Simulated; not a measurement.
**Simulated STM of Ti2CF2 MXene, 3 layers, AA**

What would an STM show on Ti2CF2 MXene, 3 layers, AA at several biases?

Main program and level: unnamed code; plane-wave DFT, PBE-D4, built-in PAW, in the first sound run; inputs show where later runs differ.

### Step 1. The starting structure

The cell holds 15 atoms: 6 F, 6 Ti and 3 C. Cell: a = 3.100 Å, b = 3.100 Å, c = 67.427 Å, α = 90.0°, β = 90.0°, γ = 120.0°. Vacuum lies along c.

### Step 2. Relaxing the slab

The starting cell is a guess, so the in-plane lattice and the atoms are relaxed first, with the slab cut off from its images along the normal.

input.yaml

```yaml
crystal:
  lattice:
    - [3.10024, 0.0, 0.0]
    - [-1.55012, 2.6848865978, 0.0]
    - [0.0, 0.0, 67.4265027275]
  atoms:
    - { symbol: F, position: [0.3333333333, 0.6666666667, 0.3648417018] }
    - { symbol: Ti, position: [0.6666666667, 0.3333333333, 0.3784042968], spin: 1.0 }
    - { symbol: C, position: [0.0, 0.0, 0.3965466007] }
    - { symbol: Ti, position: [0.3333333333, 0.6666666667, 0.4146889047], spin: 1.0 }
    - { symbol: F, position: [0.6666666667, 0.3333333333, 0.4282514997] }
    - { symbol: F, position: [0.3333333333, 0.6666666667, 0.4682951011] }
    - { symbol: Ti, position: [0.6666666667, 0.3333333333, 0.4818576961], spin: -1.0 }
    - { symbol: C, position: [0.0, 0.0, 0.5] }
    - { symbol: Ti, position: [0.3333333333, 0.6666666667, 0.5181423039], spin: -1.0 }
    - { symbol: F, position: [0.6666666667, 0.3333333333, 0.5317048989] }
    - { symbol: F, position: [0.3333333333, 0.6666666667, 0.5717485003] }
    - { symbol: Ti, position: [0.6666666667, 0.3333333333, 0.5853110953], spin: 1.0 }
    - { symbol: C, position: [0.0, 0.0, 0.6034533993] }
    - { symbol: Ti, position: [0.3333333333, 0.6666666667, 0.6215957032], spin: 1.0 }
    - { symbol: F, position: [0.6666666667, 0.3333333333, 0.6351582982] }
  periodic: [true, true, false]
magnetization:
  spin_polarized: true
kpoints:
  mp_grid: { grid: [10, 10, 1] }
hamiltonian:
  xc: pbe
  dispersion: d4
scf:
  occupations: { method: fermi_dirac, width: 0.05 }
  convergence: { dr2_threshold: 1.0e-09 }
relax:
  f_tol: 0.015
  max_steps: 90
  cell: {}
output:
  write_potential: true
  write_density: true
  volumetric_format: npy
```

Run with:

```
> dft run input.yaml --threads 4 --pin off --max-ram 6144MiB --backend cpu --events-out ev --progress --plain --runs-dir out
```

Numbers of over 12 decimals in the logs are rounded to 6 here.

What it wrote:

```text
Warning: relax.cell: scf.convergence.dr2_threshold = 1e-9 eV is looser than the 1.88268262521e-10 eV advised for a relaxation that steers and ends on the stress (1e-10 eV for each atom of the cell: 15, times the square of relax.cell.stress_2d_tol = 0.05 N/m over 28.2 Å (the atoms' height at the walk's start and 5 Å past either face), 1.771e-2 GPa, over a crystal's default 0.05). What an SCF threshold leaves in a stress goes as its square root, and in the free energy as the threshold itself, and one threshold admits the most on a small cell: [figures from the program's tests cut] Set scf.convergence.dr2_threshold to 1.88268262521e-10 eV or tighter. [rest of the remark cut]
Engine: dft, x86_64-unknown-linux-gnu
Pseudopotentials: kind: paw
Pseudopotential: F, paw, valence charge 7, recommended cutoff 420 eV (normal), F.paw
Pseudopotential: Ti, paw, valence charge 12, recommended cutoff 420 eV (normal), Ti.paw
Pseudopotential: C, paw, valence charge 4, recommended cutoff 420 eV (normal), C.paw
Functional definition: PBE
  parameter kappa = 0.804
  parameter beta = 0.066725
  exchange = pbe_x(kappa = kappa, mu = beta*pi^2/3)
  correlation = pbe_c(beta = beta)
Crystal: 15 atoms, lattice volume = 561.244 Å³
Basis set: ecut = 420 eV, 10893 PW (Γ), exchange–correlation on 48×48×960 points (8 copies of the dense FFT grid, shifted against one another)
Bands: 81, of which v1, the nominal top of the filled ones, is band 63 counted from 1 (62 counted from 0)
Symmetry: 12 space group operations
Space group: P-3m1 (ITA 164), of the structure as read, at distance tolerance 8.2e-5 Å
Magnetic group: BNS 164.85 (UNI 1315), of the structure as read, at distance tolerance 8.2e-5 Å
k-points: 14 of 100
Non-local potential: F, projectors of the file, l = 0: 2, l = 1: 2, l = 2: 1
Non-local potential: Ti, projectors of the file, l = 0: 3, l = 1: 2, l = 2: 3, l = 3: 1
Non-local potential: C, projectors of the file, l = 0: 2, l = 1: 2, l = 2: 1
PAW form: soft (Blöchl's): semilocal exchange-correlation on the pseudo side does not see the compensation charge
PAW one-centre angular grid: F, 110 points (default); XC on 64 Gauss nodes
PAW one-centre angular grid: Ti, 590 points (default); XC on 64 Gauss nodes
PAW one-centre angular grid: C, 110 points (default); XC on 64 Gauss nodes
Initial density: superposition of atomic densities (neutral atoms: chi_scale 0, normalization atom)
Starting moments: Σ|m| = 6 μB on 6 of 15 sites
Initial wavefunctions: pseudopotential atomic-orbital guess
Functional: x = pbe(κ = 0.804, μ = 0.219515), c = pbe(β = 0.066725)
SCF iter   1: F=—  HF=-20634.421960 eV  |F-HF|=—  |Δ(HF+E_count)|=         —  Δρ=4.61e-2 (↑4.61e-2 ↓4.27e-2)  dr2=7.19e1  dr2_m=1.02e0  M=0.882 μB ∫|m|=2.899 μB  β_m=0.30  ethr=3.10e-3  ⟨swp⟩=10.3  Hψ=12962  notcnv=0  defer=6
Mixer restart at iter 1: flushing history
preconditioner: auto → LDOS  [metal: Δε(μ)=0.079 eV  Ē_g=9.624 eV  σ=0.050 eV  W_gap=0.37  n_scr=44 (ndim 8)  ℏωp=12.7 eV  f_vac=0.685  D(μ)=5.66/eV (n_scr^D=28)]
spin=Collinear: LDOS preconditioning applied to the charge; magnetization (m = ρ↑ − ρ↓) channel mixes plain (no charge-response kernel on spin).
SCF iter   2: F=—  HF=-20619.655498 eV  |F-HF|=—  |Δ(HF+E_count)|=    1.48e1  Δρ=2.47e-2 (↑2.47e-2 ↓2.21e-2)  dr2=1.91e1  dr2_m=5.65e-1  M=0.778 μB ∫|m|=2.629 μB  β_m=0.45  ethr=3.10e-3  ⟨swp⟩=4.8  Hψ=6084  notcnv=0  defer=122
SCF iter   3: F=—  HF=-20615.157929 eV  |F-HF|=—  |Δ(HF+E_count)|=    4.50e0  Δρ=8.47e-3 (↑8.47e-3 ↓8.10e-3)  dr2=3.38e-1  dr2_m=1.93e-1  M=0.474 μB ∫|m|=1.786 μB  β_m=0.63  ethr=3.10e-3  ⟨swp⟩=5.6  Hψ=5901  notcnv=0  defer=114
SCF iter   4: F=—  HF=-20615.864582 eV  |F-HF|=—  |Δ(HF+E_count)|=   7.07e-1  Δρ=4.83e-3 (↑4.83e-3 ↓3.75e-3)  dr2=2.39e-1  dr2_m=5.36e-2  M=0.256 μB ∫|m|=1.063 μB  β_m=0.69  ethr=2.68e-4  ⟨swp⟩=6.4  Hψ=6530  notcnv=0  defer=101
SCF iter   5: F=—  HF=-20616.046898 eV  |F-HF|=—  |Δ(HF+E_count)|=         —  Δρ=3.12e-3 (↑2.49e-3 ↓3.12e-3)  dr2=7.45e-2  dr2_m=2.62e-2  M=0.069 μB ∫|m|=0.373 μB  β_m=0.69  ethr=1.90e-4  ⟨swp⟩=5.8  Hψ=5982  notcnv=0  defer=95
SCF iter   6: F=—  HF=-20616.031359 eV  |F-HF|=—  |Δ(HF+E_count)|=   1.55e-2  Δρ=1.43e-3 (↑1.29e-3 ↓1.43e-3)  dr2=4.18e-2  dr2_m=1.78e-3  M=0.028 μB ∫|m|=0.177 μB  β_m=0.62  ethr=5.91e-5  ⟨swp⟩=4.5  Hψ=3959  notcnv=0  defer=94
SCF iter   7: F=—  HF=-20616.025348 eV  |F-HF|=—  |Δ(HF+E_count)|=   6.01e-3  Δρ=4.65e-4 (↑4.65e-4 ↓4.34e-4)  dr2=7.24e-4  dr2_m=7.01e-4  M=0.017 μB ∫|m|=0.100 μB  β_m=0.68  ethr=3.32e-5  ⟨swp⟩=3.6  Hψ=4857  notcnv=0  defer=89
SCF iter   8: F=—  HF=-20616.027614 eV  |F-HF|=—  |Δ(HF+E_count)|=   2.27e-3  Δρ=3.06e-4 (↑3.06e-4 ↓2.76e-4)  dr2=1.06e-3  dr2_m=1.76e-4  M=0.008 μB ∫|m|=0.045 μB  β_m=0.61  ethr=5.75e-7  ⟨swp⟩=4.0  Hψ=5659  notcnv=0  defer=86
SCF iter   9: F=—  HF=-20616.027384 eV  |F-HF|=—  |Δ(HF+E_count)|=   2.30e-4  Δρ=1.38e-4 (↑1.38e-4 ↓1.03e-4)  dr2=1.54e-4  dr2_m=4.60e-5  M=0.005 μB ∫|m|=0.027 μB  β_m=0.62  ethr=5.75e-7  ⟨swp⟩=3.4  Hψ=4652  notcnv=0  defer=83
SCF iter  10: F=—  HF=-20616.027400 eV  |F-HF|=—  |Δ(HF+E_count)|=   1.59e-5  Δρ=3.99e-5 (↑3.72e-5 ↓3.99e-5)  dr2=1.64e-5  dr2_m=5.22e-6  M=0.002 μB ∫|m|=0.009 μB  β_m=0.67  ethr=1.22e-7  ⟨swp⟩=2.7  Hψ=4356  notcnv=0  defer=82
SCF iter  11: F=—  HF=-20616.027411 eV  |F-HF|=—  |Δ(HF+E_count)|=   1.09e-5  Δρ=1.64e-5 (↑1.64e-5 ↓1.42e-5)  dr2=2.86e-6  dr2_m=8.82e-7  M=0.001 μB ∫|m|=0.004 μB  β_m=0.76  ethr=1.30e-8  ⟨swp⟩=3.5  Hψ=5206  notcnv=0  defer=82
SCF iter  12: F=—  HF=-20616.027417 eV  |F-HF|=—  |Δ(HF+E_count)|=   6.43e-6  Δρ=4.75e-6 (↑4.75e-6 ↓4.47e-6)  dr2=1.55e-7  dr2_m=8.62e-8  M=0.000 μB ∫|m|=0.001 μB  β_m=0.78  ethr=2.27e-9  ⟨swp⟩=2.7  Hψ=4350  notcnv=0  defer=82
SCF iter  13: F=—  HF=-20616.027418 eV  |F-HF|=—  |Δ(HF+E_count)|=   5.80e-7  Δρ=1.49e-6 (↑1.14e-6 ↓1.49e-6)  dr2=1.10e-8  dr2_m=5.18e-9  M=0.000 μB ∫|m|=0.000 μB  β_m=0.80  ethr=1.23e-10  ⟨swp⟩=3.5  Hψ=5117  notcnv=0  defer=82
SCF iter  14: F=—  HF=-20616.027418 eV  |F-HF|=—  |Δ(HF+E_count)|=   5.59e-8  Δρ=4.97e-7 (↑4.97e-7 ↓4.36e-7)  dr2=1.09e-9  dr2_m=8.74e-10  M=0.000 μB ∫|m|=0.000 μB  β_m=0.86  ethr=8.72e-12  ⟨swp⟩=3.4  Hψ=5028  notcnv=0  defer=82
SCF iter  15: F=-20616.027418 eV  HF=-20616.027418 eV  |F-HF|=2.18e-10  |Δ(HF+E_count)|=  9.71e-10  Δρ=1.68e-7 (↑1.52e-7 ↓1.68e-7)  dr2=1.91e-10  dr2_m=8.31e-11  M=0.000 μB ∫|m|=0.000 μB  ethr=1.00e-12  ⟨swp⟩=8.6  Hψ=15968  notcnv=0
[...]
SCF iter   1: F=—  HF=-20619.866915 eV  |F-HF|=—  |Δ(HF+E_count)|=         —  Δρ=3.45e-7 (↑3.45e-7 ↓3.34e-7)  dr2=1.61e-9  dr2_m=8.42e-12  M=0.000 μB ∫|m|=0.000 μB  β_m=0.65  ethr=3.76e-8  ⟨swp⟩=7.5  Hψ=23790  notcnv=0
eigensolver tolerance schedule: the retry pair's looser diagonalisation over-reported the residual by 29518.59 of it (diagonalisation noise at 0.56 of the residual, at the tolerance the schedule requests for it); recorded, not acted on — ethr = c·dr2/N_el stays at c = 1.0e-1
spin=Collinear: LDOS preconditioning applied to the charge; magnetization (m = ρ↑ − ρ↓) channel mixes plain (no charge-response kernel on spin).
SCF iter   2: F=—  HF=-20619.867063 eV  |F-HF|=—  |Δ(HF+E_count)|=   1.48e-4  Δρ=3.10e-7 (↑3.01e-7 ↓3.10e-7)  dr2=1.71e-9  dr2_m=2.96e-12  M=0.000 μB ∫|m|=0.000 μB  β_m=0.30  ethr=1.27e-12  ⟨swp⟩=7.4  Hψ=10302  notcnv=0
SCF iter   3: F=—  HF=-20619.867063 eV  |F-HF|=—  |Δ(HF+E_count)|=  5.42e-10  Δρ=1.44e-7 (↑1.37e-7 ↓1.44e-7)  dr2=3.23e-10  dr2_m=3.54e-12  M=0.000 μB ∫|m|=0.000 μB  β_m=0.65  ethr=1.27e-12  ⟨swp⟩=2.4  Hψ=3130  notcnv=0
SCF iter   4: F=-20619.867063 eV  HF=-20619.867063 eV  |F-HF|=2.33e-10  |Δ(HF+E_count)|=  3.82e-10  Δρ=7.48e-8 (↑6.86e-8 ↓7.48e-8)  dr2=7.78e-11  dr2_m=1.18e-12  M=0.000 μB ∫|m|=0.000 μB  ethr=1.00e-12  ⟨swp⟩=13.6  Hψ=16017  notcnv=0
the starting moments were not kept: the SCF closed with an absolute magnetisation of 4.3e-6 μB, where they sum to 6 μB in size (6 sites). That is at most 0.1 of that sum. Measured as dr2_m measures the in/out step, that magnetisation stands 1.1e-12 eV from none, at or under the dr2_threshold of 1.0e-9 eV: it is no larger than a step whose dr2_m would equal this threshold.
SCF 12 converged in 4 iterations: F = -20619.867063 eV  dr2 = 7.78e-11
relax step  12: F+E_penalty+E_count = -20619.86706320 eV  Δ(F+E_penalty+E_count) = +1.137e-5 eV  max|allowed force component| = 6.234e-4 eV/Å  Δτ_max = 0.0000 Å  P = +0.004 N/m  Ω = 539.433 Å³  fix = [c, alpha, beta]  reactions: c +0.000 N/m  stress off target by 3.90e-3 N/m on what of the cell is left free  SCF on the basis re-selected at this cell (its energy is not comparable with the rows above)  (4 SCF iters)
basis re-selected at this cell: Δ(F+E_penalty+E_count) = +1.137e-5 eV, ΔP = -0.000 N/m vs the last step (what re-selecting the basis moved, of the pressure what is left beyond the Pulay correction that the steps carried, after the strain that the cell walked since its last selection, with what the two solves' SCF thresholds leave and, on support functions, any second-order correction that the steps lacked; it is no m [...]
WARN: The output density's exchange-correlation potential varies sharply where the density is thin. Do not read a vacuum level from v_tot or v_xc, or from such a field of the output density. On a cell that repeats whose density bears no net charge and no dipole along the vacuum's axis use v_es (v_loc + v_h of the components); under efield.dipole_correction with no amplitude use v_es + v_field, which holds any externa [...]
SCF converged after 4 iterations
Magnetization: 0.0000 μB (63.0000 up, 63.0000 down)
Absolute magnetization: 0.0000 μB (∫|ρ↑−ρ↓|, with the PAW one-centre terms)
Spin contamination: 0.0000 ħ² per cell (⟨S²⟩ above its minimum at these occupations)
Per-site moments (μB) at R_I (Å): [(1.2832454091645022e-8, 0.889893), (3.161961601071672e-7, 0.862063), (-2.387575833839215e-7, 0.861996), (4.273274488518535e-7, 0.861996), (-2.9412172128056424e-8, 0.888614), (5.786982547157786e-9, 0.888606), (-3.689017064609643e-7, 0.861987), (2.3156530366553246e-7, 0.861987), (-3.6890170639991525e-7, 0.861987), (5.7869825150417535e-9, 0.888606), (-2.9412172104568703e-8, 0.888614), (4.273274488124918e-7, 0.861996), (-2.3875758338289137e-7, 0.861996), (3.161961601959787e-7, 0.862063), (1.2832454065658326e-8, 0.889893)]
Free energy (F): -20619.867063 eV
Harris-Foulkes:  -20619.867063 eV  (|F-HF|=2.33e-10)
Internal energy: -20619.826565 eV  (E = F + TS)
E sigma→0 (E₀):  -20619.846814 eV
Entropy (-TS):   -0.040498 eV (-2.700 meV/atom)
Fermi energy:    -4.862049 eV
--- Per-component energies (eV) ---
  E_band       = -3200.930652
  E_kinetic    = 3155.807505
  E_local      = -1766584.672173  (includes V_loc(G=0)·N_el)
  E_nonlocal   = 561.246341
  E_hartree    = 881319.615994
  E_xc         = -1217.674589
  E_vxc        = -1537.462355  (∫ρ·V_xc dr)
  E_paw        = -7782.210629  (= ΣΔE_a)
  E_vpaw       = -1435.094886  (= ΣTr[D̂ρ^β])
  E_aug_tail   = 0.012958  (compensation charges beyond the density's cutoff)
  E_ewald      = 869930.494433
  E_disp       = -2.446406  (pairwise vdW)
  E_smearing   = -0.040498  (= −TS)
  E_closure    = 0.000000  (closes the sum)
  Σ components = -20619.867063   (vs F -20619.867063, Δ=0.00e0)
--- Forces (eV/Å), atoms counted from 1 ---
  atom   1  F     -0.00000000     0.00000000    -0.00013308
  atom   2  Ti     0.00000000    -0.00000000    -0.00016258
  atom   3  C     -0.00000000     0.00000000    -0.00028671
  atom   4  Ti    -0.00000000     0.00000000     0.00020686
  atom   5  F      0.00000000    -0.00000000     0.00042105
  atom   6  F     -0.00000000     0.00000000    -0.00062339
  atom   7  Ti     0.00000000    -0.00000000     0.00024462
  atom   8  C      0.00000000    -0.00000000     0.00000000
  atom   9  Ti    -0.00000000     0.00000000    -0.00024462
  atom  10  F      0.00000000    -0.00000000     0.00062339
  atom  11  F     -0.00000000     0.00000000    -0.00042105
  atom  12  Ti     0.00000000    -0.00000000    -0.00020686
  atom  13  C      0.00000000    -0.00000000     0.00028671
  atom  14  Ti    -0.00000000     0.00000000     0.00016258
  atom  15  F      0.00000000    -0.00000000     0.00013308
  max |Σ_I F_I| component: 1.85e-17 eV/Å
--- 2D stress c σ (N/m, compression-positive) ---
        0.003897       0.000000      -0.000000
        0.000000       0.003897       0.000000
       -0.000000       0.000000       0.000000
  P = ½ c Tr σ = 0.0039 N/m
--- Band table (eV; the first three rows and the last of 28) ---
  k-point 0 ↑: bands = [... 59 lower, -7.4790, -4.8657, -4.8657, -4.8629, -4.8629, -4.8615, -4.8615, -4.5980, ... 14 higher]
  k-point 1 ↑: bands = [... 59 lower, -7.5526, -5.0522, -5.0513, -5.0511, -4.6906, -4.6874, -4.6853, -4.4741, ... 14 higher]
  k-point 2 ↑: bands = [... 59 lower, -7.6868, -5.5541, -5.5468, -5.5393, -4.2402, -4.2370, -4.2343, -4.1322, ... 14 higher]
  k-point 13 ↓: bands = [... 59 lower, -8.2861, -4.5278, -4.5209, -4.5141, -4.1818, -4.1611, -4.1393, -3.4155, ... 14 higher]
  the weakly bound empty levels are not read free of the cell's end (no_gap_told)
--- Relaxed structure (9 steps of the walk, 9 accepted, 3 SCFs on fresh bases) ---
  F+E_penalty+E_count = -20619.86706320 eV   max|allowed force component| = 6.234e-4 eV/Å   (the final SCF, on the basis selected at the relaxed cell)
  cell:  # Å, volume = 539.4329 Å³
    - [3.039401, 0, 0]
    - [-1.519701, 2.632199, 0]
    - [0, 0, 67.4265027275]
  atoms:
    - { symbol: F, position: [0.333333, 0.666667, 0.357475] }
    - { symbol: Ti, position: [0.666667, 0.333333, 0.376086] }
    - { symbol: C, position: [-1.6857054367294437e-18, -3.3714108734589806e-18, 0.392919] }
    - { symbol: Ti, position: [0.333333, 0.666667, 0.409747] }
    - { symbol: F, position: [0.666667, 0.333333, 0.428279] }
    - { symbol: F, position: [0.333333, 0.666667, 0.464641] }
    - { symbol: Ti, position: [0.666667, 0.333333, 0.483172] }
    - { symbol: C, position: [0, 0, 0.5] }
    - { symbol: Ti, position: [0.333333, 0.666667, 0.516828] }
    - { symbol: F, position: [0.666667, 0.333333, 0.535359] }
    - { symbol: F, position: [0.333333, 0.666667, 0.571721] }
    - { symbol: Ti, position: [0.666667, 0.333333, 0.590253] }
    - { symbol: C, position: [1.6857054367295378e-18, 3.3714108734589817e-18, 0.607081] }
    - { symbol: Ti, position: [0.333333, 0.666667, 0.623914] }
    - { symbol: F, position: [0.666667, 0.333333, 0.642525] }
```

Elapsed: 5.6 min, on 4 threads of Intel Xeon Platinum 8259CL at 2.50GHz (Skylake/Cascade Lake), shared host; peak memory 2.1 GiB.

Relaxation path:

```csv
step,energy less that of the first step (eV),largest force component (eV/Å),volume (Å³)
1,0.0000,4.8181,561.24
2,-3.5387,1.2843,538.68
3,-3.8368,0.1353,534.30
4,-3.8438,0.0881,536.30
5,-3.8537,0.0340,540.51
6,-3.8553,0.0120,540.42
7,-3.8560,0.0078,540.06
8*,-3.8394,0.0086,540.06
9,-3.8401,0.0045,539.49
10*,-3.8396,0.0044,539.49
11,-3.8397,0.0006,539.43
12*,-3.8396,0.0006,539.43
```

Relaxation steps marked * repeat the geometry before them on a plane-wave basis chosen anew for their cell, so energy and pressure can jump there.

The run keeps the 12 symmetry operations that it works with, so distortions that break them were not tested.

```csv
cell as run,before,after,change
a (Å),3.100,3.039,-2.0 %
b (Å),3.100,3.039,-2.0 %
```

The atoms that moved most (Å, along periodic axes as changes of fractional coordinates times the final cell, across vacuum about the mean position):

```csv
atom,dx,dy,dz,length
F1,0.000,0.000,-0.497,0.497
F15,0.000,0.000,0.497,0.497
Ti4,0.000,0.000,-0.333,0.333
Ti12,0.000,0.000,0.333,0.333
F6,0.000,0.000,-0.246,0.246
F10,0.000,0.000,0.246,0.246
C3,0.000,0.000,-0.245,0.245
C13,0.000,0.000,0.245,0.245
```

Final coordinates:

```cif
data_structure
_symmetry_space_group_name_H-M 'P 1'
_symmetry_Int_Tables_number 1
_cell_length_a 3.0394
_cell_length_b 3.0394
_cell_length_c 67.4265
_cell_angle_alpha 90.000
_cell_angle_beta 90.000
_cell_angle_gamma 120.000
_cell_volume 539.43
loop_
_atom_site_label
_atom_site_type_symbol
_atom_site_fract_x
_atom_site_fract_y
_atom_site_fract_z
_atom_site_occupancy
F1 F 0.33333 0.66667 0.35748 1
Ti2 Ti 0.66667 0.33333 0.37609 1
C3 C 0.00000 0.00000 0.39292 1
Ti4 Ti 0.33333 0.66667 0.40975 1
F5 F 0.66667 0.33333 0.42828 1
F6 F 0.33333 0.66667 0.46464 1
Ti7 Ti 0.66667 0.33333 0.48317 1
C8 C 0.00000 0.00000 0.50000 1
Ti9 Ti 0.33333 0.66667 0.51683 1
F10 F 0.66667 0.33333 0.53536 1
F11 F 0.33333 0.66667 0.57172 1
Ti12 Ti 0.66667 0.33333 0.59025 1
C13 C 0.00000 0.00000 0.60708 1
Ti14 Ti 0.33333 0.66667 0.62391 1
F15 F 0.66667 0.33333 0.64252 1
```

This step gave:

```yaml
energy_at_zero_smearing: -20619.8468 eV
```

The lattice constant a goes from 3.100 to 3.039 Å.

(Continued in part 2 of 3.)

[Logs are printed without paths, hosts, clocks, repeated set-up lines and the standing remarks that a program may print on its own settings, such as how far it seeks lower states.]

[Hosts, paths, dates, database ids (printed as entryN), source tags and the programs' standing remarks are cut or masked in the printed files.]
